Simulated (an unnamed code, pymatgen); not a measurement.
## What cell gives these lines?

A single-phase powder gives the lines below with Co Kα (mean) X-rays, λ = 1.79026 Å. Its formula is LiBiCl3. Its calculated density is 2.97 g/cm³.

Simulated with pymatgen: kinematic powder X-ray diffraction, neutral independent atoms without anomalous dispersion, Lorentz-polarisation factor of an unpolarised beam without monochromator; no thermal factor. Listed are all lines between 10° and 80°.

```csv
2θ (°),I
18.237,100.0
25.902,46.1
31.863,4.9
36.957,32.9
41.509,52.7
45.683,22.7
53.261,22.9
56.774,27.0
60.151,10.8
63.418,3.2
66.593,7.8
69.695,12.0
72.735,12.9
78.677,3.8
```

Q: What are the crystal system, the lattice parameters and the possible space groups?

Take 1/d² = (2 sin θ/λ)² for each line. The values are whole multiples N of one number, 0.031344 Å⁻², so the metric is cubic with N = h² + k² + l².

| 2θ (°) | 1/d² (Å⁻²) | N | hkl | a = d√N (Å) |
| --- | --- | --- | --- | --- |
| 18.237 | 0.03134 | 1 | 100 | 5.6483 |
| 25.902 | 0.06269 | 2 | 110 | 5.6484 |
| 31.863 | 0.09403 | 3 | 111 | 5.6484 |
| 36.957 | 0.12537 | 4 | 200 | 5.6484 |
| 41.509 | 0.15672 | 5 | 210 | 5.6483 |
| 45.683 | 0.18806 | 6 | 211 | 5.6484 |
| 53.261 | 0.25075 | 8 | 220 | 5.6484 |
| 56.774 | 0.28209 | 9 | 221, 300 | 5.6484 |
| 60.151 | 0.31343 | 10 | 310 | 5.6484 |
| 63.418 | 0.34478 | 11 | 311 | 5.6484 |
| 66.593 | 0.37612 | 12 | 222 | 5.6484 |
| 69.695 | 0.40747 | 13 | 320 | 5.6484 |
| 72.735 | 0.43882 | 14 | 321 | 5.6484 |
| 78.677 | 0.50150 | 16 | 400 | 5.6484 |

Cell: a = 5.6484 Å; volume 180.2 Å³.

In the true structure no condition holds for general hkl: the lattice is primitive. The space group sets no further condition on zones or rows. Absences alone leave P23, Pm-3, P432, P-43m and Pm-3m; intensities must choose among them.

Z = ρV/(1.6605 M) = 2.97 × 180.2/(1.6605 × 322.28) = 1.00, so Z = 1.

The structure behind the pattern is LiBiCl3 in Pm-3m (no. 221):

| site | atom | x | y | z |
| --- | --- | --- | --- | --- |
| 1b | Bi | 1/2 | 1/2 | 1/2 |
| 3c | Cl | 0 | 1/2 | 1/2 |
| 1a | Li | 0 | 0 | 0 |

The structure is made up (other elements in a known structure type) and was relaxed with DFT (PBE) in that symmetry; it need not be stable.

Run times and hardware (LiBiCl3), all on 4 threads of Arm Neoverse V2, shared host:

| program | run | level | atoms | k-mesh | cutoff | wall time |
| --- | --- | --- | --- | --- | --- | --- |
| pymatgen | X-ray powder pattern | – | – | – | – | 1.2 s |
| unnamed code | cell relaxation | PBE | 5 | 5×5×5 | 420 eV | 4.1 s |

[Logs are printed without paths, hosts, clocks, repeated set-up lines and the standing remarks that a program may print on its own settings, such as how far it seeks lower states.]

[A formula made up here can match a known compound.]
